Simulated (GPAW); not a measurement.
**Local fields in the sheet polarisability of LiH (honeycomb monolayer)**

What do local fields do to the response of LiH (honeycomb monolayer)?

Calculated with GPAW 26.7.0; LDA and many-body steps on it, plane waves.

### 1. The starting structure

The cell holds 2 atoms: 1 Li and 1 H. Cell: a = 3.058 Å, b = 3.058 Å, c = 11.400 Å, α = 90.0°, β = 90.0°, γ = 120.0°. Vacuum lies along c.

Structure file:

```xyz
2
Lattice="3.0580 0.0000 0.0000 -1.5290 2.6483 0.0000 0.0000 0.0000 11.4000" Properties=species:S:1:pos:R:3
Li    0.0000    1.7655    5.7042
H     1.5290    0.8828    5.6958
```

The structure was relaxed with LDA. The runs that relaxed it are not among those shown.

### 2. Empty states on the mesh, 24×24×1 mesh, 122 bands

This step: GPAW 26.7.0; DFT, LDA, plane waves, PAW.

The sums over transitions need many empty states on a uniform mesh; this step solves for them.

The input, run.py:

```python
import json
import numpy as np
from gpaw.mpi import world
from gpaw import GPAW

calc = GPAW('gs.gpw').fixed_density(kpts={'size': (24, 24, 1), 'gamma': True},
    nbands=142,
    convergence={'bands': 122},
    txt='nscf.txt')
calc.write('full.gpw', mode='all')
res = {}
kpts = calc.get_ibz_k_points()
res['kpts'] = kpts
res['eigenvalues'] = [calc.get_eigenvalues(kpt=k) for k in range(len(kpts))]
res['n_electrons'] = calc.get_number_of_electrons()

if world.rank == 0:
    with open('result.json', 'w') as f:
        json.dump(res, f, default=lambda x: x.tolist())
```

Launch:

```bash
> mpirun -n 4 gpaw python run.py
```

Numbers of over 12 decimals in the logs are rounded to 6 here.

The program printed:

```text
Diagonalizing LCAO Hamiltonian
Converting LCAO to pw mode
convergence criteria:
- Maximum integral of absolute [eigenst]ate change: 4e-08 eV^2 / valence electron
maximum number of iterations: 100

SCF iterations
|iter     |     time |      energy | eigst |  dens |
|iter:   1|  |             | +5.39 |       |
|iter:   2|  |             | +4.15 |       |
|iter:   3|  |             | +3.00 |       |
[...]
|iter:  17|  |             | -7.10 |       |
|iter:  18|  |             | -7.39 |       |
|iter:  19|  |             | -7.68c|       |
SCF steps: 19
  __  _  _
 | _ |_)|_||  |
 |__||  | ||/\| - 26.7.0

Input parameters:
  mode=PW(ecut=600.0),
  convergence={'bands': 122},
  gpts=array([18, 18, 70]),
  kpts=MonkhorstPack(size=(24, 24, 1), gamma=True),
  maxiter=100,
  nbands=142,
  occupations=Occupations(name='fermi-dirac', width=0.001, fixmagmom=False),
  parallel={},
  xc=XC(name='LDA')
# Writing to full.gpw (mode='all')
  [... matrices ...]

timing:  # [seconds]
  Total: 0.125  # ━━━━━━━━━━━━━━━━━━━━━━━━━━━━━━━━━━━━━━━━━━━━━━━━━━━━━━━━━━━
```

The job ended after 4 min (4 MPI ranks of Arm Neoverse V1, shared host; peak memory 1.2 GiB).

This step gave:

- gap: 3.288 eV
- k of the valence top: 0.3333, 0.3333, 0
- k of the conduction bottom: 0, 0, 0
- least direct gap: 5.267 eV
- k points computed: 61
- lowest point of the top converged band, above the valence top: 67.3518 eV

On this mesh the gap is 3.288 eV.

### 3. RPA response

The response function is computed on a frequency grid, with local fields up to the given cutoff.

This step: linear response, RPA, on LDA, plane waves, PAW.

The input, run.py:

```python
import json
import numpy as np
from gpaw.mpi import world
from gpaw.response.df import DielectricFunction

df = DielectricFunction('full.gpw',
    ecut=50,
    nbands=122,
    eta=0.2,
    frequencies={'type': 'nonlinear', 'domega0': 0.05, 'omega2': 10.0},
    intraband=False,
    truncation='2D',
    txt='df.txt')
res = {'optical': {}, 'eels': []}
for d in 'x':
    y0, y = df.get_polarizability(direction=d, xc='RPA', filename=None)
    res['optical'][d] = [y0.real, y0.imag, y.real, y.imag]
res['w'] = df.get_frequencies()
for q_c in [[0.0416666667, 0, 0], [0.25, 0, 0], [0.5, 0, 0], [0.75, 0, 0], [1.25, 0, 0]]:
    res['eels'].append(df.get_eels_spectrum(q_c=q_c, xc='RPA', filename=None))

if world.rank == 0:
    with open('result.json', 'w') as f:
        json.dump(res, f, default=lambda x: x.tolist())
```

Launch:

```bash
> mpirun -n 4 gpaw python run.py
```

The program printed:

```text
Using integrator: PointIntegrator
NonLinearFrequencyDescriptor(from 0.000 to 78.252 eV, 370 points)
Nonperiodic BCs:  [False False  True]
Using integrator: PointIntegrator
NonLinearFrequencyDescriptor(from 0.000 to 78.252 eV, 370 points)
Nonperiodic BCs:  [False False  True]

Calculating chi0 body with:
    Ground state adapter containing:
    Number of spins: 1
    Number of kpoints: 576
    Number of irreducible kpoints: 61
    Number of completely occupied states: 1
    Number of partially occupied states: 1
    Occupied states memory: 0.346069 M / cpu

    Linear response parametrization:
    q_c: [0.0, 0.0, 0.0]
    Number of frequency points: 370
    Planewave cutoff: 50.0
    Number of bands: 122
    Number of planewaves: 67
    Broadening (eta): 0.2
    comm.size: 4
    kncomm.size: 4
    blockcomm.size: 1

    Memory estimate of potentially large arrays:
        chi0_wGG: 25.343781 M / cpu
Integrating chi0 body.

Symmetries of q_c:
    Direct symmetries (Uq -> q): 6
    Indirect symmetries (TUq -> q): 6
In total 12 allowed symmetries.

  [... matrices ...]
61 groups of equivalent kpoints. 89.409722% reduction.

Integral kind: spectral function

Calculating chi0 optical extensions with:
    Ground state adapter containing:
    Number of spins: 1
    Number of kpoints: 576
    Number of irreducible kpoints: 61
    Number of completely occupied states: 1
    Number of partially occupied states: 1
    Occupied states memory: 0.346069 M / cpu

    Linear response parametrization:
    Number of frequency points: 370
    Planewave cutoff: 50.0
    Number of bands: 122
    Number of planewaves: 67
    Broadening (eta): 0.2
Integrating chi0 head and wings.

Symmetries of q_c:
    Direct symmetries (Uq -> q): 6
    Indirect symmetries (TUq -> q): 6
In total 12 allowed symmetries.

  [... matrices ...]
61 groups of equivalent kpoints. 89.409722% reduction.

Integral kind: spectral function wings

Calculating chi0 body with:
    Ground state adapter containing:
    Number of spins: 1
    Number of kpoints: 576
    Number of irreducible kpoints: 61
    Number of completely occupied states: 1
    Number of partially occupied states: 1
    Occupied states memory: 0.346069 M / cpu

    Linear response parametrization:
    q_c: [0.0416666667, 0.0, 0.0]
    Number of frequency points: 370
    Planewave cutoff: 50.0
    Number of bands: 122
    Number of planewaves: 73
    Broadening (eta): 0.2
    comm.size: 4
    kncomm.size: 4
    blockcomm.size: 1

    Memory estimate of potentially large arrays:
        chi0_wGG: 30.086212 M / cpu
Integrating chi0 body.

Symmetries of q_c:
    Direct symmetries (Uq -> q): 2
    Indirect symmetries (TUq -> q): 0
In total 2 allowed symmetries.

  [... matrices ...]
300 groups of equivalent kpoints. 47.916667% reduction.

Integral kind: spectral function

[... 4 further calls ...]
```

The job ended after 65 s (4 MPI ranks; peak memory 1.2 GiB).

This step gave:

* static polarisability of the sheet (Å): 0.3488
* the same without local fields: 0.4132

The static value is 0.35.

The Im polarisability of the sheet has structure finer than the step of the table below, so its rows give means over 2 eV, whole bins alone (the curve runs from 0 to 39.8 eV). Peaks (eV: height): xx, no local fields 6.4: 1.84, 9.2: 0.480; xx, local fields 6.4: 1.46, 9.4: 0.440.

RPA, broadening 0.2 eV. The Im polarisability of the sheet by photon energy; means over each step:

```tsv
photon energy (eV)	xx, no local fields (Å)	xx, local fields (Å)
2	0.00958	0.00726
4	0.0571	0.0391
6	1.18	0.883
8	0.409	0.431
10	0.267	0.243
12	0.186	0.162
14	0.106	0.149
16	0.0611	0.0806
18	0.0362	0.0520
20	0.0132	0.0229
22	0.0124	0.0166
24	0.00998	0.0145
26	0.00623	0.00965
28	0.00559	0.00898
30	0.00377	0.00547
32	0.00324	0.00488
34	0.00226	0.00337
36	0.00219	0.00342
38	0.00178	0.00288
```

### 4. RPA response, fewer bands (24×24×1 mesh, 6 bands, screening to 50 eV, broadening 0.2 eV)

Edit run.py of step 3 so:

```diff
@@ -7,3 +7,3 @@
     ecut=50,
-    nbands=122,
+    nbands=6,
     eta=0.2,
@@ -18,3 +18,3 @@
 res['w'] = df.get_frequencies()
-for q_c in [[0.0416666667, 0, 0], [0.25, 0, 0], [0.5, 0, 0], [0.75, 0, 0], [1.25, 0, 0]]:
+for q_c in []:
     res['eels'].append(df.get_eels_spectrum(q_c=q_c, xc='RPA', filename=None))
```

Launch:

```bash
> mpirun -n 4 gpaw python run.py
```

The program printed:

```text
Using integrator: PointIntegrator
NonLinearFrequencyDescriptor(from 0.000 to 14.097 eV, 179 points)
Nonperiodic BCs:  [False False  True]
Using integrator: PointIntegrator
NonLinearFrequencyDescriptor(from 0.000 to 14.097 eV, 179 points)
Nonperiodic BCs:  [False False  True]

Calculating chi0 body with:
    Ground state adapter containing:
    Number of spins: 1
    Number of kpoints: 576
    Number of irreducible kpoints: 61
    Number of completely occupied states: 1
    Number of partially occupied states: 1
    Occupied states memory: 0.346069 M / cpu

    Linear response parametrization:
    q_c: [0.0, 0.0, 0.0]
    Number of frequency points: 179
    Planewave cutoff: 50.0
    Number of bands: 6
    Number of planewaves: 67
    Broadening (eta): 0.2
    comm.size: 4
    kncomm.size: 4
    blockcomm.size: 1

    Memory estimate of potentially large arrays:
        chi0_wGG: 12.260910 M / cpu
Integrating chi0 body.

Symmetries of q_c:
    Direct symmetries (Uq -> q): 6
    Indirect symmetries (TUq -> q): 6
In total 12 allowed symmetries.

  [... matrices ...]
61 groups of equivalent kpoints. 89.409722% reduction.

Integral kind: spectral function

Calculating chi0 optical extensions with:
    Ground state adapter containing:
    Number of spins: 1
    Number of kpoints: 576
    Number of irreducible kpoints: 61
    Number of completely occupied states: 1
    Number of partially occupied states: 1
    Occupied states memory: 0.346069 M / cpu

    Linear response parametrization:
    Number of frequency points: 179
    Planewave cutoff: 50.0
    Number of bands: 6
    Number of planewaves: 67
    Broadening (eta): 0.2
Integrating chi0 head and wings.

Symmetries of q_c:
    Direct symmetries (Uq -> q): 6
    Indirect symmetries (TUq -> q): 6
In total 12 allowed symmetries.

  [... matrices ...]
61 groups of equivalent kpoints. 89.409722% reduction.

Integral kind: spectral function wings
```

Elapsed: 3.2 s, on 4 MPI ranks; peak memory 0.51 GiB; 12 s of CPU time.

Numbers from this step:

```
static polarisability of the sheet (Å) : 0.3363
the same without local fields          : 0.3831
```

### 5. RPA response, scissors (24×24×1 mesh, 122 bands, screening to 50 eV, broadening 0.2 eV)

Edit run.py of step 4 so:

```diff
@@ -7,3 +7,3 @@
     ecut=50,
-    nbands=6,
+    nbands=122,
     eta=0.2,
@@ -12,2 +12,3 @@
     truncation='2D',
+    eshift=0.5,
     txt='df.txt')
```

Launch:

```bash
> mpirun -n 4 gpaw python run.py
```

The program printed:

```text
Using integrator: PointIntegrator
NonLinearFrequencyDescriptor(from 0.000 to 78.252 eV, 370 points)
Nonperiodic BCs:  [False False  True]
Using integrator: PointIntegrator
NonLinearFrequencyDescriptor(from 0.000 to 78.252 eV, 370 points)
Nonperiodic BCs:  [False False  True]

Calculating chi0 body with:
    Ground state adapter containing:
    Number of spins: 1
    Number of kpoints: 576
    Number of irreducible kpoints: 61
    Number of completely occupied states: 1
    Number of partially occupied states: 1
    Occupied states memory: 0.346069 M / cpu

    Linear response parametrization:
    q_c: [0.0, 0.0, 0.0]
    Number of frequency points: 370
    Planewave cutoff: 50.0
    Number of bands: 122
    Number of planewaves: 67
    Broadening (eta): 0.2
    comm.size: 4
    kncomm.size: 4
    blockcomm.size: 1

    Memory estimate of potentially large arrays:
        chi0_wGG: 25.343781 M / cpu
Integrating chi0 body.

Symmetries of q_c:
    Direct symmetries (Uq -> q): 6
    Indirect symmetries (TUq -> q): 6
In total 12 allowed symmetries.

  [... matrices ...]
61 groups of equivalent kpoints. 89.409722% reduction.

Integral kind: spectral function

Calculating chi0 optical extensions with:
    Ground state adapter containing:
    Number of spins: 1
    Number of kpoints: 576
    Number of irreducible kpoints: 61
    Number of completely occupied states: 1
    Number of partially occupied states: 1
    Occupied states memory: 0.346069 M / cpu

    Linear response parametrization:
    Number of frequency points: 370
    Planewave cutoff: 50.0
    Number of bands: 122
    Number of planewaves: 67
    Broadening (eta): 0.2
Integrating chi0 head and wings.

Symmetries of q_c:
    Direct symmetries (Uq -> q): 6
    Indirect symmetries (TUq -> q): 6
In total 12 allowed symmetries.

  [... matrices ...]
61 groups of equivalent kpoints. 89.409722% reduction.

Integral kind: spectral function wings
```

Run time: 7.4 s. Hardware: 4 MPI ranks; peak memory 1.1 GiB.

Numbers from this step:

| Property | Result |
| --- | --- |
| static polarisability of the sheet (Å) | 0.3278 |
| the same without local fields | 0.3857 |

The static value is 0.33.

### 6. RPA response, no empty band (24×24×1 mesh, 1 bands, screening to 30 eV, broadening 0.2 eV)

Edit run.py of step 5 so:

```diff
@@ -6,4 +6,4 @@
 df = DielectricFunction('full.gpw',
-    ecut=50,
-    nbands=122,
+    ecut=30,
+    nbands=1,
     eta=0.2,
@@ -12,3 +12,2 @@
     truncation='2D',
-    eshift=0.5,
     txt='df.txt')
```

Launch:

```bash
> mpirun -n 4 gpaw python run.py
```

The program printed:

```text
Using integrator: PointIntegrator
NonLinearFrequencyDescriptor(from 0.000 to 2.004 eV, 38 points)
Nonperiodic BCs:  [False False  True]
Using integrator: PointIntegrator
NonLinearFrequencyDescriptor(from 0.000 to 2.004 eV, 38 points)
Nonperiodic BCs:  [False False  True]

Calculating chi0 body with:
    Ground state adapter containing:
    Number of spins: 1
    Number of kpoints: 576
    Number of irreducible kpoints: 61
    Number of completely occupied states: 1
    Number of partially occupied states: 1
    Occupied states memory: 0.346069 M / cpu

[...]
Ground state adapter containing:
    Number of spins: 1
    Number of kpoints: 576
    Number of irreducible kpoints: 61
    Number of completely occupied states: 1
    Number of partially occupied states: 1
    Occupied states memory: 0.346069 M / cpu

    Linear response parametrization:
    Number of frequency points: 38
    Planewave cutoff: 30.0
    Number of bands: 1
    Number of planewaves: 41
    Broadening (eta): 0.2
Integrating chi0 head and wings.

Symmetries of q_c:
    Direct symmetries (Uq -> q): 6
    Indirect symmetries (TUq -> q): 6
In total 12 allowed symmetries.

  [... matrices ...]
61 groups of equivalent kpoints. 89.409722% reduction.

Integral kind: spectral function wings
```

Run time: 2.8 s. Hardware: 4 MPI ranks; peak memory 0.51 GiB; 11 s of CPU time.

This step gave:

| Property | Result |
| --- | --- |
| static polarisability of the sheet (Å) | 0 |
| the same without local fields | 0 |

The run ended normally, though the input holds a fault or crude settings.

The fault put into this input: no empty band.

### 7. The runs together

Times are wall times on 4 MPI ranks of Arm Neoverse V1, shared host, good to a factor of about two.

The polarisability of a sheet is α = (ε − 1) L / 4π, with L the height of the cell, and does not depend on L.

```tsv
run	static polarisability (Å)	without local fields	time
RPA response	0.35	0.41	65 s
RPA response, fewer bands (24×24×1 mesh, 6 bands, screening to 50 eV, broadening 0.2 eV)	0.34	0.38	3.2 s
RPA response, scissors (24×24×1 mesh, 122 bands, screening to 50 eV, broadening 0.2 eV)	0.33	0.39	7.4 s
```

### 8. Summary of results

| Property | Result |
| --- | --- |
| RPA response | static polarisability (Å) 0.35 |
| RPA response, fewer bands (24×24×1 mesh, 6 bands, screening to 50 eV, broadening 0.2 eV) | static polarisability (Å) 0.34 |
| RPA response, scissors (24×24×1 mesh, 122 bands, screening to 50 eV, broadening 0.2 eV) | static polarisability (Å) 0.33 |

**Reading.** In the optical limit the electronic static polarisability (Å) is 0.35, against 0.41 without local fields. RPA response, fewer bands (24×24×1 mesh, 6 bands, screening to 50 eV, broadening 0.2 eV): static polarisability (Å) = 0.34. RPA response, scissors (24×24×1 mesh, 122 bands, screening to 50 eV, broadening 0.2 eV): static polarisability (Å) = 0.33. ε(0) converges slowly with a Γ-centred mesh, and this one is not shown settled. Unless a shift is named, the levels are those of the density functional, and only a kernel with a long-range part can bind an exciton.

[Paths, hosts, dates, memory and timing lines, banners, echoed tables and standing remarks are left out of the program output.]

[Logs are printed without paths, hosts, clocks, repeated set-up lines and the standing remarks that a program may print on its own settings, such as how far it seeks lower states.]

[Runs of the session that timed out or met a known fault of the program may be left out.]

[Hosts, paths, dates, database ids (printed as entryN), source tags and the programs' standing remarks are cut or masked in the printed files.]
